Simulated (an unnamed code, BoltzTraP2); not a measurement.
## Strain and the band edges of CaBi2W (invented, alpha-NaFeO2 type): cost of one run

unnamed code; DFT PBEsol, scalar-relativistic, plane waves, PAW. The cell holds 4 atoms.

input.yaml

```yaml
crystal:
  lattice:
    - [1.971689598, 1.1440758996, 7.7209631685]
    - [-1.971689598, 1.1440758996, 7.7209631685]
    - [0.0, -2.2881517993, 7.7209631684]
  atoms:
    - { symbol: Ca, position: [1.0, 0.0, 0.0] }
    - { symbol: W, position: [0.5, 0.5, 0.5] }
    - { symbol: Bi, position: [0.2382909196, 0.2382909196, 0.2382909196] }
    - { symbol: Bi, position: [0.7617090804, 0.7617090804, 0.7617090804] }
kpoints:
  mp_grid: { grid: [9, 9, 9] }
hamiltonian:
  xc: pbesol
scf:
  occupations: { method: gaussian, width: 0.01 }
  n_extra_bands: 7
output:
  forces: true
  stress: true
  eigenvalues: true
  eigenstates:
    kpoints:
      - [-0.124196901, -0.124196901, 0.086690044]
      - [-0.124196901, 0.086690044, -0.124196901]
      - [0.086690044, -0.124196901, -0.124196901]
      - [-0.294896218, 0.5, 0.294896218]
      - [-0.294896218, 0.294896218, 0.5]
      - [0.5, -0.294896218, 0.294896218]
      - [-0.294202644, -0.499932254, 0.294384246]
      - [-0.294202644, 0.294384246, -0.499932254]
      - [-0.499932254, -0.294202644, 0.294384246]
      - [0.294384246, -0.294202644, -0.499932254]
      - [-0.499932254, 0.294384246, -0.294202644]
      - [0.294384246, -0.499932254, -0.294202644]
      - [0.5, 0.5, 0.5]
  write_potential: true
  volumetric_format: npy
relax:
  adjacent_minimum: "off"
  f_tol: 0.002
  max_steps: 30
```

The run is started by

```
$ dft run input.yaml --threads 2 --pin off --max-ram 5120MiB --backend cpu --events-out ev --progress --plain --runs-dir out
```

The cutoff in use is 420 eV. For reference, a run of the same kind (4 atoms, 85 k-points, 34 bands and 2,101 plane waves; 25 SCF cycles) took 31 s and 0.55 GiB on the same hardware.

**Question.** How long does this run take on 2 threads of Arm Neoverse V2, shared host, and how much memory does it need?

A cutoff of 420 eV is a sphere of radius 10.5 Å⁻¹, so a cell of 104 Å³ holds about V·G³/6π² = 2,042 plane waves. At two electrons a band, the 54 electrons need 27 bands, and 7 more are carried. Symmetry cuts the 9×9×9 mesh from 729 to 205 points. The run has 205 k-points, 34 bands and 2,061 plane waves. Taking the work of a cycle as k-points × spins × bands × plane waves, that is 2.4 times the reference, or 74 s at the reference's 25 cycles. The run needed 19 SCF cycles over 3 ionic steps, which makes it about 56 s. One copy of the wavefunctions takes 0.21 GiB at 16 bytes a coefficient, against 0.09 GiB in the reference; grids, projectors and work arrays come on top. Measured: about 59 s, with a peak of 0.75 GiB. The estimate holds within 25 %.

[Launcher and loader lines and one remark on files are left out of these logs.]

[Logs are printed without paths, hosts, clocks, repeated set-up lines and the standing remarks that a program may print on its own settings, such as how far it seeks lower states.]

[Hosts, paths, dates, database ids (printed as entryN), source tags and the programs' standing remarks are cut or masked in the printed files.]
